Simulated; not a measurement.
**Li(100) / 5.0 Å vacuum / Li(100): how fine must the k-mesh be?**

Aim: the cost and the error of coarse meshes across the current in Li(100) / 5.0 Å vacuum / Li(100).

Program: an electronic-structure code. Level of theory: plane-wave DFT, PBE, PAW files; density and current solved under bias between two reservoirs (Landauer), atoms on ideal sites. Results are calculated unless marked as measured.

## 1. The starting structure

The cell holds 28 atoms: 28 Li. Cell: a = 3.510 Å, b = 3.510 Å, c = 64.630 Å, α = 90.0°, β = 90.0°, γ = 90.0°. It derives from Li. Regions: left lead, 14 atoms (14 Li); right lead, 14 atoms (14 Li). Vacuum lies along c.

## 2. Transmission mesh of span 12 Å

This rung takes 3×3 points for the density and 4×4 for the transmission; the ladder names a rung by the width, 12 Å, that the transmission's count times the spacing of lattice rows has to reach. The coarsest rung comes first, to see how wrong a quick look can be.

input.yaml reads:

```yaml
crystal:
  lattice:
    - [3.51, 0.0, 0.0]
    - [0.0, 3.51, 0.0]
    - [0.0, 0.0, 64.63]
  atoms:
    - { symbol: Li, position: [0.0, 0.0, 0.1083088349] }
    - { symbol: Li, position: [0.5, 0.5, 0.1354634071] }
    - { symbol: Li, position: [0.0, 0.0, 0.1626179793] }
    - { symbol: Li, position: [0.5, 0.5, 0.1897725514] }
    - { symbol: Li, position: [0.0, 0.0, 0.2169271236] }
    - { symbol: Li, position: [0.5, 0.5, 0.2440816958] }
    - { symbol: Li, position: [0.0, 0.0, 0.271236268] }
    - { symbol: Li, position: [0.5, 0.5, 0.2983908402] }
    - { symbol: Li, position: [0.0, 0.0, 0.3255454123] }
    - { symbol: Li, position: [0.5, 0.5, 0.3526999845] }
    - { symbol: Li, position: [0.0, 0.0, 0.3798545567] }
    - { symbol: Li, position: [0.5, 0.5, 0.4070091289] }
    - { symbol: Li, position: [0.0, 0.0, 0.4341637011] }
    - { symbol: Li, position: [0.5, 0.5, 0.4613182732] }
    - { symbol: Li, position: [0.5, 0.5, 0.5386817268] }
    - { symbol: Li, position: [0.0, 0.0, 0.5658362989] }
    - { symbol: Li, position: [0.5, 0.5, 0.5929908711] }
    - { symbol: Li, position: [0.0, 0.0, 0.6201454433] }
    - { symbol: Li, position: [0.5, 0.5, 0.6473000155] }
    - { symbol: Li, position: [0.0, 0.0, 0.6744545877] }
    - { symbol: Li, position: [0.5, 0.5, 0.7016091598] }
    - { symbol: Li, position: [0.0, 0.0, 0.728763732] }
    - { symbol: Li, position: [0.5, 0.5, 0.7559183042] }
    - { symbol: Li, position: [0.0, 0.0, 0.7830728764] }
    - { symbol: Li, position: [0.5, 0.5, 0.8102274486] }
    - { symbol: Li, position: [0.0, 0.0, 0.8373820207] }
    - { symbol: Li, position: [0.5, 0.5, 0.8645365929] }
    - { symbol: Li, position: [0.0, 0.0, 0.8916911651] }
kpoints:
  mp_grid: { grid: [3, 3, 1] }
hamiltonian:
  xc: pbe
scf:
  occupations: { method: fermi_dirac, width: 0.1 }
  max_iter: 80
output:
  current_voltage:
    leads: [[6, 8], [20, 22]]
    bias: [0.5]
    kmesh: [4, 4]
    de: 0.036
    electrode_ends: [13, 14]
  write_potential: true
  write_density: true
  volumetric_format: npy
```

Launch:

```console
dft run input.yaml --threads 8 --pin off --max-ram 14336MiB --backend cpu --events-out ev --progress --plain --runs-dir out
```

Numbers of over 12 decimals in the logs are rounded to 6 here.

The log of the run:

```text
Engine: dft, x86_64-unknown-linux-gnu
Pseudopotentials: kind: paw
Pseudopotential: Li, paw, valence charge 3, recommended cutoff 420 eV (normal), Li.paw
Functional definition: PBE
  parameter kappa = 0.804
  parameter beta = 0.066725
  exchange = pbe_x(kappa = kappa, mu = beta*pi^2/3)
  correlation = pbe_c(beta = beta)
Crystal: 28 atoms, lattice volume = 796.248 Å³
Basis set: ecut = 420 eV, 15483 PW (Γ)
Bands: 70, of which v1, the nominal top of the filled ones, is band 42 counted from 1 (41 counted from 0)
Symmetry: 16 space group operations
Space group: P4/mmm (ITA 123), of the structure as read, at distance tolerance 9.3e-5 Å
k-points: 3 of 9
Non-local potential: Li, projectors of the file, l = 0: 3, l = 1: 2, l = 2: 1
PAW form: soft (Blöchl's): semilocal exchange-correlation on the pseudo side does not see the compensation charge
PAW one-centre angular grid: Li, 110 points (default); XC on 64 Gauss nodes
Initial density: superposition of atomic densities (neutral atoms: chi_scale 0, normalization atom), corrected by the library's trained network
Initial wavefunctions: pseudopotential atomic-orbital guess
Functional: x = pbe(κ = 0.804, μ = 0.219515), c = pbe(β = 0.066725)
SCF iter   1: F=—  HF=-5731.331737 eV  |F-HF|=—  |Δ(HF+E_count)|=         —  Δρ=1.64e-3  dr2=1.57e0  ethr=1.77e-3  ⟨swp⟩=12.0  Hψ=1336  notcnv=0  defer=15
preconditioner: auto → LDOS  [metal: Δε(μ)=0.141 eV  Ē_g=3.636 eV  σ=0.100 eV  W_gap=0.33  n_scr=82 (ndim 8)  ℏωp=7.0 eV  f_vac=0.172  D(μ)=8.52/eV (n_scr^D=28)  β→1.0]
SCF iter   2: F=—  HF=-5731.275754 eV  |F-HF|=—  |Δ(HF+E_count)|=   5.60e-2  Δρ=5.51e-4  dr2=1.80e-2  ethr=1.77e-3  ⟨swp⟩=1.3  Hψ=249  notcnv=0  defer=12
SCF iter   3: F=—  HF=-5731.274629 eV  |F-HF|=—  |Δ(HF+E_count)|=   1.12e-3  Δρ=1.59e-4  dr2=3.40e-3  ethr=2.15e-5  ⟨swp⟩=1.7  Hψ=221  notcnv=0  defer=15
SCF iter   4: F=—  HF=-5731.274653 eV  |F-HF|=—  |Δ(HF+E_count)|=   2.39e-5  Δρ=3.66e-5  dr2=4.79e-5  ethr=4.05e-6  ⟨swp⟩=1.0  Hψ=194  notcnv=0  defer=15
SCF iter   5: F=—  HF=-5731.274719 eV  |F-HF|=—  |Δ(HF+E_count)|=   6.65e-5  Δρ=1.43e-5  dr2=1.33e-5  ethr=5.70e-8  ⟨swp⟩=2.0  Hψ=252  notcnv=0  defer=15
SCF iter   6: F=—  HF=-5731.274720 eV  |F-HF|=—  |Δ(HF+E_count)|=   1.16e-6  Δρ=4.31e-6  dr2=1.98e-6  ethr=1.58e-8  ⟨swp⟩=2.0  Hψ=215  notcnv=0  defer=15
SCF iter   7: F=-5731.274720 eV  HF=-5731.274720 eV  |F-HF|=4.92e-9  |Δ(HF+E_count)|=   1.83e-8  Δρ=1.05e-6  dr2=3.35e-8  ethr=1.19e-10  ⟨swp⟩=15.7  Hψ=974  notcnv=0
SCF 1 converged in 7 iterations: F = -5731.274720 eV  dr2 = 3.35e-8
  greatest PAW one-centre occupation: 1.000 electrons in one spin orbital (limit 2), on the Li atom at site 14 (counted from 0), in its partial waves of l = 0
bias +0 V, iteration  1: dr2 3.76e-2 eV, mean Fermi level 0.0566 eV
bias +0 V, iteration  2: dr2 6.24e-4 eV, mean Fermi level 0.0579 eV
bias +0 V, iteration  3: dr2 1.25e-4 eV, mean Fermi level 0.0581 eV
bias +0 V, iteration  4: dr2 2.17e-6 eV, mean Fermi level 0.0583 eV
bias +0 V, iteration  5: dr2 2.76e-7 eV, mean Fermi level 0.0584 eV
bias +0 V, iteration  6: dr2 1.41e-8 eV, mean Fermi level 0.0584 eV
bias +0.5 V, iteration  1: dr2 3.83e1 eV, mean Fermi level 0.0750 eV
bias +0.5 V, iteration  2: dr2 7.28e-1 eV, mean Fermi level 0.0547 eV
bias +0.5 V, iteration  3: dr2 3.26e-3 eV, mean Fermi level 0.0551 eV
bias +0.5 V, iteration  4: dr2 1.60e-4 eV, mean Fermi level 0.0563 eV
bias +0.5 V, iteration  5: dr2 2.00e-5 eV, mean Fermi level 0.0569 eV
bias +0.5 V, iteration  6: dr2 1.30e-6 eV, mean Fermi level 0.0571 eV
bias +0.5 V, iteration  7: dr2 6.01e-8 eV, mean Fermi level 0.0572 eV
transmission: 26 of 180 steps passed
transmission: 40 of 180 steps passed
[...]
transmission: 180 of 180 steps passed
WARN: The output density's exchange-correlation potential varies sharply where the density is thin. Do not read a vacuum level from v_tot or v_xc, or from such a field of the output density. On a cell that repeats whose density bears no net charge and no dipole along the vacuum's axis use v_es (v_loc + v_h of the components); under efield.dipole_correction with no amplitude use v_es + v_field, which holds any externa [...]
SCF converged after 7 iterations
Free energy (F): -5731.274720 eV
Harris-Foulkes:  -5731.274720 eV  (|F-HF|=4.92e-9)
Internal energy: -5730.999847 eV  (E = F + TS)
E sigma→0 (E₀):  -5731.137284 eV
Entropy (-TS):   -0.274873 eV (-9.817 meV/atom)
Fermi energy:    0.052395 eV
--- Per-component energies (eV) ---
  E_band       = -2659.358492
  E_kinetic    = 583.442911
  E_local      = -19953.541308  (includes V_loc(G=0)·N_el)
  E_nonlocal   = -931.815246
  E_hartree    = 9176.237908
  E_xc         = -276.910040
  E_vxc        = -356.298115  (∫ρ·V_xc dr)
  E_paw        = -587.962797  (= ΣΔE_a)
  E_vpaw       = -353.630846  (= ΣTr[D̂ρ^β])
  E_aug_tail   = 0.000338  (compensation charges beyond the density's cutoff)
  E_ewald      = 6259.548387
  E_smearing   = -0.274873  (= −TS)
  E_closure    = -0.000000  (closes the sum)
  Σ components = -5731.274720   (vs F -5731.274720, Δ=0.00e0)
--- Band table (eV) ---
  k-point 0: bands = [... 38 lower, -2.0855, -2.0434, -1.5857, -1.5113, -1.0297, -0.9017, -0.4466, -0.2449, ... 24 higher]
  k-point 1: bands = [... 38 lower, -1.0896, -1.0590, -0.6198, -0.5691, -0.1169, -0.0373, 0.3621, 0.4689, ... 24 higher]
  k-point 2: bands = [... 38 lower, -0.0273, -0.0016, 0.4647, 0.5071, 0.8815, 0.8818, 1.0003, 1.0463, ... 24 higher]
--- Current–voltage curve ---
  leads      : [6, 8] from 7.00 to 29.81 and [20, 22] from 34.82 to 57.63 Å, reservoirs outside 21.52 and 43.11
  electrodes : end at 29.81 and 34.82 Å
  density    : 117 bands, filled at a thermal energy of 1.000e-1 eV; current at 300 K
  bias (V)   current (A)   every other point   every other energy   edges, levels   drop (V)   electrons moved   misfit (meV)   iterations
        +0      0.0000e0            0.0000e0             0.0000e0        0.0000e0     +0.000            0.00e0           24.9   6
      +0.5     9.1238e-6           8.3713e-6            9.1165e-6      3.0510e-10     +0.393           1.08e-2           25.4   7
  At 0 V the conductance is 1.8957e-5 S, 1.5387e14 S/m².
```

Wall time 16 s (8 threads of Intel Xeon 6975P-C (Granite Rapids), shared host); peak memory 1.9 GiB.

The column dr2 measures how far the density is from self-consistency, as an energy; F and HF (Harris–Foulkes) agree once it is small.

The run finished; it serves as a test, and its numbers are not taken as the result.

## 3. Transmission mesh of span 25 Å

This rung takes 6×6 points for the density and 8×8 for the transmission; the ladder names a rung by the width, 25 Å, that the transmission's count times the spacing of lattice rows has to reach.

input.yaml: that of step 2 with these lines changed.

```diff
@@ -35,3 +35,3 @@
 kpoints:
-  mp_grid: { grid: [3, 3, 1] }
+  mp_grid: { grid: [6, 6, 1] }
 hamiltonian:
@@ -45,3 +45,3 @@
     bias: [0.5]
-    kmesh: [4, 4]
+    kmesh: [8, 8]
     de: 0.036
```

The log of the run:

```text
[...]
Crystal: 28 atoms, lattice volume = 796.248 Å³
Basis set: ecut = 420 eV, 15483 PW (Γ)
Bands: 70, of which v1, the nominal top of the filled ones, is band 42 counted from 1 (41 counted from 0)
Symmetry: 16 space group operations
[...]
k-points: 10 of 36
[...]
SCF iter   1: F=—  HF=-5730.104590 eV  |F-HF|=—  |Δ(HF+E_count)|=         —  Δρ=6.64e-4  dr2=2.07e-1  ethr=1.77e-3  ⟨swp⟩=14.4  Hψ=4992  notcnv=0  defer=45
[...]
SCF iter   7: F=-5730.104738 eV  HF=-5730.104738 eV  |F-HF|=5.07e-9  |Δ(HF+E_count)|=   4.17e-8  Δρ=3.96e-7  dr2=3.89e-9  ethr=1.19e-10  ⟨swp⟩=25.0  Hψ=3727  notcnv=0
SCF 1 converged in 7 iterations: F = -5730.104738 eV  dr2 = 3.89e-9
[...]
bias +0 V, iteration  1: dr2 1.15e-3 eV, mean Fermi level -0.0546 eV
bias +0 V, iteration  2: dr2 1.44e-5 eV, mean Fermi level -0.0533 eV
bias +0 V, iteration  3: dr2 1.48e-6 eV, mean Fermi level -0.0530 eV
bias +0 V, iteration  4: dr2 9.62e-8 eV, mean Fermi level -0.0528 eV
bias +0.5 V, iteration  1: dr2 1.33e2 eV, mean Fermi level -0.0527 eV
bias +0.5 V, iteration  2: dr2 1.64e-1 eV, mean Fermi level -0.0598 eV
bias +0.5 V, iteration  3: dr2 4.47e-3 eV, mean Fermi level -0.0538 eV
bias +0.5 V, iteration  4: dr2 4.47e-5 eV, mean Fermi level -0.0542 eV
bias +0.5 V, iteration  5: dr2 6.23e-6 eV, mean Fermi level -0.0540 eV
bias +0.5 V, iteration  6: dr2 5.69e-7 eV, mean Fermi level -0.0540 eV
bias +0.5 V, iteration  7: dr2 8.61e-8 eV, mean Fermi level -0.0540 eV
transmission: 56 of 450 steps passed
transmission: 90 of 450 steps passed
[...]
transmission: 450 of 450 steps passed
[...]
SCF converged after 7 iterations
Free energy (F): -5730.104738 eV
[...]
Internal energy: -5729.645040 eV  (E = F + TS)
E sigma→0 (E₀):  -5729.874889 eV
Entropy (-TS):   -0.459698 eV (-16.418 meV/atom)
Fermi energy:    -0.053440 eV
[...]
--- Band table (eV; the first three rows and the last of 10) ---
  k-point 0: bands = [... 38 lower, -2.0798, -2.0325, -1.5726, -1.4903, -1.0287, -0.8890, -0.4503, -0.2367, ... 24 higher]
  k-point 1: bands = [... 38 lower, -1.8248, -1.7807, -1.3190, -1.2426, -0.7768, -0.6473, -0.2029, -0.0040, ... 24 higher]
  k-point 2: bands = [... 38 lower, -1.0799, -1.0452, -0.6010, -0.5440, -0.1064, -0.0163, 0.3683, 0.4894, ... 24 higher]
  k-point 9: bands = [... 38 lower, 0.6946, 0.6946, 1.0521, 1.0521, 1.0598, 1.0598, 1.5131, 1.5131, ... 24 higher]
--- Current–voltage curve ---
[...]
electrodes : end at 29.81 and 34.82 Å
  density    : 121 bands, filled at a thermal energy of 1.000e-1 eV; current at 300 K
[...]
At 0 V the conductance is 1.9131e-5 S, 1.5529e14 S/m².
```

Elapsed: 40 s, on 8 threads; peak memory 4.6 GiB; 4.2 min of CPU time.

The run finished; it serves as a test, and its numbers are not taken as the result.

## 4. Transmission mesh of span 50 Å

This rung takes 6×6 points for the density and 16×16 for the transmission; the ladder names a rung by the width, 50 Å, that the transmission's count times the spacing of lattice rows has to reach.

input.yaml: that of step 3 with these lines changed.

```diff
@@ -45,3 +45,3 @@
     bias: [0.5]
-    kmesh: [8, 8]
+    kmesh: [16, 16]
     de: 0.036
```

The log of the run:

```text
[...]
Crystal: 28 atoms, lattice volume = 796.248 Å³
Basis set: ecut = 420 eV, 15483 PW (Γ)
Bands: 70, of which v1, the nominal top of the filled ones, is band 42 counted from 1 (41 counted from 0)
Symmetry: 16 space group operations
[...]
k-points: 10 of 36
[...]
SCF iter   1: F=—  HF=-5730.104590 eV  |F-HF|=—  |Δ(HF+E_count)|=         —  Δρ=6.64e-4  dr2=2.07e-1  ethr=1.77e-3  ⟨swp⟩=14.4  Hψ=4992  notcnv=0  defer=45
[...]
SCF iter   7: F=-5730.104738 eV  HF=-5730.104738 eV  |F-HF|=5.07e-9  |Δ(HF+E_count)|=   4.17e-8  Δρ=3.96e-7  dr2=3.89e-9  ethr=1.19e-10  ⟨swp⟩=25.0  Hψ=3727  notcnv=0
SCF 1 converged in 7 iterations: F = -5730.104738 eV  dr2 = 3.89e-9
[...]
bias +0 V, iteration  1: dr2 1.15e-3 eV, mean Fermi level -0.0546 eV
bias +0 V, iteration  2: dr2 1.44e-5 eV, mean Fermi level -0.0533 eV
bias +0 V, iteration  3: dr2 1.48e-6 eV, mean Fermi level -0.0530 eV
bias +0 V, iteration  4: dr2 9.62e-8 eV, mean Fermi level -0.0528 eV
bias +0.5 V, iteration  1: dr2 1.33e2 eV, mean Fermi level -0.0527 eV
bias +0.5 V, iteration  2: dr2 1.64e-1 eV, mean Fermi level -0.0598 eV
bias +0.5 V, iteration  3: dr2 4.47e-3 eV, mean Fermi level -0.0538 eV
bias +0.5 V, iteration  4: dr2 4.47e-5 eV, mean Fermi level -0.0542 eV
bias +0.5 V, iteration  5: dr2 6.23e-6 eV, mean Fermi level -0.0540 eV
bias +0.5 V, iteration  6: dr2 5.69e-7 eV, mean Fermi level -0.0540 eV
bias +0.5 V, iteration  7: dr2 8.61e-8 eV, mean Fermi level -0.0540 eV
transmission: 146 of 1350 steps passed
transmission: 270 of 1350 steps passed
[...]
transmission: 1350 of 1350 steps passed
[...]
SCF converged after 7 iterations
Free energy (F): -5730.104738 eV
[...]
Internal energy: -5729.645040 eV  (E = F + TS)
E sigma→0 (E₀):  -5729.874889 eV
Entropy (-TS):   -0.459698 eV (-16.418 meV/atom)
Fermi energy:    -0.053440 eV
[...]
--- Band table (eV; the first three rows and the last of 10) ---
  k-point 0: bands = [... 38 lower, -2.0798, -2.0325, -1.5726, -1.4903, -1.0287, -0.8890, -0.4503, -0.2367, ... 24 higher]
  k-point 1: bands = [... 38 lower, -1.8248, -1.7807, -1.3190, -1.2426, -0.7768, -0.6473, -0.2029, -0.0040, ... 24 higher]
  k-point 2: bands = [... 38 lower, -1.0799, -1.0452, -0.6010, -0.5440, -0.1064, -0.0163, 0.3683, 0.4894, ... 24 higher]
  k-point 9: bands = [... 38 lower, 0.6946, 0.6946, 1.0521, 1.0521, 1.0598, 1.0598, 1.5131, 1.5131, ... 24 higher]
--- Current–voltage curve ---
[...]
electrodes : end at 29.81 and 34.82 Å
  density    : 121 bands, filled at a thermal energy of 1.000e-1 eV; current at 300 K
[...]
At 0 V the conductance is 1.9144e-5 S, 1.5539e14 S/m².
```

Run time: 76 s. Hardware: 8 threads; peak memory 4.7 GiB.

This step gave:

```yaml
free_energy: -5730.1047 eV
energy_at_zero_smearing: -5729.8749 eV
fermi_energy: -0.05344 eV
conductance_at_0_v: 1.55e14 S/m²
conductance_at_0_v_per_cell: 0.2471 G₀
current_at_0p5_v: 9.58e-6 A
voltage_drop_at_0p5_v: 0.4379 V
cell_area: 12.32 Å²
i_v_at_the_lowest_positive_bias_per_cell: 0.2472 G₀
```

Cell area 12.320 Å². Current through one cell, I against bias:

```csv
bias (V),"current through one cell, I (μA)"
0.000,0
0.500,9.58
```

Curves for up to five of the biases; the window between the two Fermi levels is ±V/2. The transmission per spin, zone mean by energy, zero at the mean Fermi level; read off at these points:

```csv
energy (eV),0 V,0.5 V
-0.540,-,0.126
-0.504,-,0.139
-0.432,-,0.144
-0.396,-,0.158
-0.324,-,0.170
-0.288,0.180,0.180
-0.216,0.199,0.189
-0.180,0.204,0.202
-0.144,0.206,0.211
-0.072,0.229,0.229
-0.036,0.235,0.242
0.000,0.243,0.250
0.036,0.258,0.253
0.072,0.270,0.258
0.144,0.284,0.287
0.180,0.301,0.301
0.216,0.323,0.306
0.288,0.349,0.317
0.324,-,0.327
0.396,-,0.337
0.432,-,0.355
0.504,-,0.379
0.540,-,0.382
```

Open channels of the leads at 0 V, zone mean against energy, zero at the Fermi level:

```csv
energy (eV),channels left,channels right
-0.288,1.11,1.11
-0.252,1.11,1.11
-0.216,1.11,1.11
-0.180,1.11,1.11
-0.144,1.11,1.11
-0.108,1.16,1.16
-0.072,1.16,1.16
-0.036,1.16,1.16
0.000,1.19,1.19
0.036,1.22,1.22
0.072,1.22,1.22
0.108,1.22,1.22
0.144,1.19,1.19
0.180,1.22,1.22
0.216,1.25,1.25
0.252,1.25,1.25
0.288,1.30,1.30
```

The Hartree potential energy less that at 0 V, planar mean, 0.5 V by z:

z (Å), Hartree potential energy less that at 0 V, planar mean, 0.5 V (eV) and a bar from the least value:
```
        2      0.097 #####################
        4      0.192 ##########################
        6      0.253 ##############################
        8      0.247 ##############################
       10      0.245 ##############################
       12      0.241 #############################
       14      0.231 #############################
       16      0.227 #############################
       18      0.221 ############################
       20      0.218 ############################
       22      0.215 ############################
       24      0.226 ############################
       26      0.217 ############################
       28      0.219 ############################
       30      0.227 #############################
       32      0.049 ##################
       34     -0.196 ####
       36     -0.213 ###
       38     -0.210 ###
       40     -0.231 #
       42     -0.218 ##
       44     -0.220 ##
       46     -0.219 ##
       48     -0.230 ##
       50     -0.233 #
       52     -0.241 #
       54     -0.244 #
       56     -0.249 
       58     -0.256 
       60     -0.218 ##
       62     -0.128 ########
       64     -0.031 #############
```

The biased cycles converged, and the potential of a lead differs from one period to the next by at most 22 meV, within some hundredths of an eV as wanted.

[end of part 1 of 2]

[Logs are printed without paths, hosts, clocks, repeated set-up lines and the standing remarks that a program may print on its own settings, such as how far it seeks lower states.]

[Hosts, paths, dates, database ids (printed as entryN), source tags and the programs' standing remarks are cut or masked in the printed files.]
